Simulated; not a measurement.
# Stack of Hf2NOS MXene under blue phosphorene, shifted by a third of the diagonal in a perpendicular field, part 2 of 2

Wanted: the out-of-plane response of the stack of Hf2NOS MXene under blue phosphorene, shifted by a third of the diagonal. A positive field points along +c.

Plane-wave DFT, PBE-D3(BJ), built-in PAW.

So far. Step 10 (Field on, atoms free, field 0.1 V/Å): The dipole is 0.0971 e·Å, 0.0543 e·Å from its value without field. Step 11 (Relaxing in the field, field -0.1 V/Å): The dipole is -0.0125 e·Å, -0.0552 e·Å from its value without field.

## 12. Response, atoms relaxed

This step: plane-wave DFT, PBE-D3(BJ), built-in PAW; response to a field along the normal, atoms relaxed.

The same analysis on the two relaxed runs holds the ionic part too; their mesh is coarser, so small differences from the held value can come from that.

This step gave:

```yaml
equivalent_conductor_thickness_p_eps_0ae: 10.62 Å
distance_between_the_outer_atoms: 9.320 Å
```

Dipole of the cell against applied field:

```tsv
applied field (V/Å)	dipole of the cell (e·Å)
-0.1000	-0.0125
0.1000	0.0971
```

Local field over the applied field, running mean. From the potentials at -0.1 and 0.1 V/Å; running mean over 2.5 Å. Local field over applied field against z:

```tsv
z (Å)	local field over applied field
4.5	0.999
5.0	0.998
5.5	0.992
6.0	0.975
6.5	0.923
7.0	0.781
7.5	0.656
8.0	0.522
8.5	0.351
9.0	0.168
9.5	0.139
10.0	0.0700
10.5	-0.0103
11.0	0.0596
11.5	0.0594
12.0	0.00749
12.5	-0.109
13.0	0.0791
13.5	0.118
14.0	0.133
14.5	0.270
15.0	0.554
15.5	0.470
16.0	0.149
16.5	0.220
17.0	0.0826
17.5	-0.283
18.0	-0.215
18.5	0.163
19.0	0.278
19.5	0.480
20.0	0.865
20.5	0.914
21.0	0.939
21.5	0.971
22.0	0.988
22.5	0.996
23.0	0.998
```

The induced electron density oscillates, so the rows of the table below give means over windows of 0.5 Å about each position, cut where the curve ends. Its maxima inside the range that stand out by 2 % of the span (Å: e/Å³ per V/Å): 8.25: 0.00878, 10.25: 0.0175, 11.53: 0.00605, 13.80: 0.0335, 15.65: -0.00185, 16.79: -0.00131, 18.07: 0.00684, 19.07: 0.00616. Its minima: 9.53: -0.00233, 10.96: -0.0181, 12.38: -0.00967, 14.52: -0.0353, 16.37: -0.00637, 17.36: -0.00707, 18.64: 0.00137.

Electrons, planar mean, per unit field. Induced electron density against z; means over each step:

```tsv
z (Å)	induced electron density (e/Å³ per V/Å)
4.5	2.5e-6
5.0	8.9e-6
5.5	3.2e-5
6.0	1.1e-4
6.5	3.5e-4
7.0	0.00107
7.5	0.00312
8.0	0.00699
8.5	0.00621
9.0	0.00157
9.5	-0.00119
10.0	0.00826
10.5	0.00528
11.0	-0.0134
11.5	0.00312
12.0	-0.00202
12.5	-0.00834
13.0	-0.00112
13.5	0.0191
14.0	0.0169
14.5	-0.0274
15.0	-0.0123
15.5	-0.00264
16.0	-0.00386
16.5	-0.00446
17.0	-0.00362
17.5	-0.00438
18.0	0.00511
18.5	0.00290
19.0	0.00487
19.5	0.00192
20.0	-7.4e-4
20.5	-7.3e-4
21.0	-3.7e-4
21.5	-1.6e-4
22.0	-6.0e-5
22.5	-2.2e-5
23.0	-7.7e-6
```

The induced dipole is that of a conductor 10.62 Å thick.

## 13. A changed input

This step: plane-wave DFT, PBE-D3(BJ), built-in PAW.

An input spoilt on purpose, to show how the run answers: it repeats the earlier run at 0.05 V/Å with efield.amplitude from 0.05 to 5.0, and scf.max_iter set to 75.

Contents of input.yaml:

```yaml
crystal:
  lattice:
    - [3.2821930751, 0.0, 0.0]
    - [-1.6410965376, 2.8424625832, 0.0]
    - [0.0, 0.0, 27.3236682347]
  atoms:
    - { symbol: S, position: [0.3333333333, 0.6666666667, 0.3293847635] }
    - { symbol: Hf, position: [0.6666666667, 0.3333333333, 0.3876694479] }
    - { symbol: "N", position: [0.0, 0.0, 0.4370525166] }
    - { symbol: Hf, position: [0.3333333333, 0.6666666667, 0.4838985652] }
    - { symbol: O, position: [0.6666666667, 0.3333333333, 0.5186414635] }
    - { symbol: P, position: [0.0, 0.0, 0.6253585436] }
    - { symbol: P, position: [0.6666666667, 0.3333333333, 0.6706152365] }
kpoints:
  mp_grid: { grid: [18, 18, 1] }
  band_path:
    path: [[0, 0, 0], [0.5, 0, 0], [0.33333333, 0.33333333, 0], [0, 0, 0]]
    npoints: 16
hamiltonian:
  xc: pbe
  dispersion: d3bj
scf:
  occupations: { method: fermi_dirac, width: 0.02585 }
  convergence: { dr2_threshold: 1.0e-10 }
  max_iter: 75
efield:
  axis: 3
  dipole_correction: true
  ramp_position: 0.97
  ramp_width: 0.06
  amplitude: 5.0
output:
  write_potential: true
  write_density: true
  volumetric_format: npy
```

Run with:

```
dft run input.yaml --threads 4 --pin off --max-ram 6144MiB --backend cpu --events-out ev --progress --plain --runs-dir out
```

Elapsed: 37 s, on 4 threads of Arm Neoverse V1, shared host; peak memory 0.87 GiB; 2.4 min of CPU time.

```tsv
quantity	this run	earlier run	difference
dipole along the normal (e·Å)	3.007	0.06944	2.9
```

The applied field differs between the two, so the dipoles differ in any case.

In so strong a field the program warns of density in the ramp of the sawtooth; these numbers are not the system's.

## 14. The same run with other settings: efield.amplitude = 0.02

Another changed input: it repeats the earlier run at 0.05 V/Å with efield.amplitude from 0.05 to 0.02.

Changes to input.yaml since step 13:

```diff
@@ -24,3 +24,2 @@
   convergence: { dr2_threshold: 1.0e-10 }
-  max_iter: 75
 efield:
@@ -30,3 +29,3 @@
   ramp_width: 0.06
-  amplitude: 5.0
+  amplitude: 0.02
 output:
```

It took 29 s on 4 threads; peak memory 0.88 GiB.

This step gave:

* energy at zero smearing: -34816.9531 eV
* dipole along the normal: 0.05342 e·Å

The electronic bands at the labelled points (eV, zero at the Fermi level):

```tsv
point	band 36	band 37	band 38	band 39	band 40	band 41	band 42	band 43
Γ	-1.73	-1.73	-1.07	-1.07	0.67	0.72	0.72	1.89
halfway	-3.06	-2.56	-1.67	-1.55	-0.44	0.67	1.77	2.08
M	-3.87	-2.92	-2.80	-1.86	-1.07	0.39	1.76	2.02
halfway	-3.94	-3.28	-2.85	-2.61	-0.02	1.36	2.27	2.29
K	-3.54	-3.29	-3.23	-3.03	0.51	1.32	1.53	2.20
halfway	-3.80	-2.85	-2.13	-1.53	0.47	0.67	1.94	2.55
Γ	-1.73	-1.73	-1.07	-1.07	0.67	0.72	0.72	1.89
```

```tsv
quantity	this run	earlier run	difference
dipole along the normal (e·Å)	0.05342	0.06944	-0.016
```

The applied field differs, and the slope found earlier predicts a dipole of 0.0534 e·Å; this run gives 0.0534 e·Å, in line with it.

## 15. Outcome

| Item | Value |
| --- | --- |
| gap without field | none |
| work function, upper face | 4.59 eV |
| step between the vacuum levels | -0.829 eV |
| equivalent conductor thickness, atoms held | 10.4 Å |
| equivalent conductor thickness, atoms relaxed | 10.6 Å |

What this shows: The induced dipole equals that of a perfect conductor 10.36 Å thick, while the outer atoms lie 9.32 Å apart. The two faces differ: the vacuum level above lies 0.83 eV lower than the one below. Letting the atoms follow the field adds 0.26 Å to the equivalent conductor thickness: the ionic part of the response. There is no gap over 0.03 eV, with or without the field. The first relaxation ran with spin and lost its moment, and the later runs have none; other magnetic states were not tried. Spin-orbit coupling is left out, which matters for the bands of elements this heavy. The MXene's terminations sit over the metal atoms of its far layer; the site over carbon or nitrogen, which some compounds prefer, was not run.

[Logs are printed without paths, hosts, clocks, repeated set-up lines and the standing remarks that a program may print on its own settings, such as how far it seeks lower states.]

[Hosts, paths, dates, database ids (printed as entryN), source tags and the programs' standing remarks are cut or masked in the printed files.]

[Maps of the electrostatic potential energy from the program leave out the sawtooth potential of an applied field or a dipole correction, so their vacuum need not be flat; planar profiles and work functions include it.]
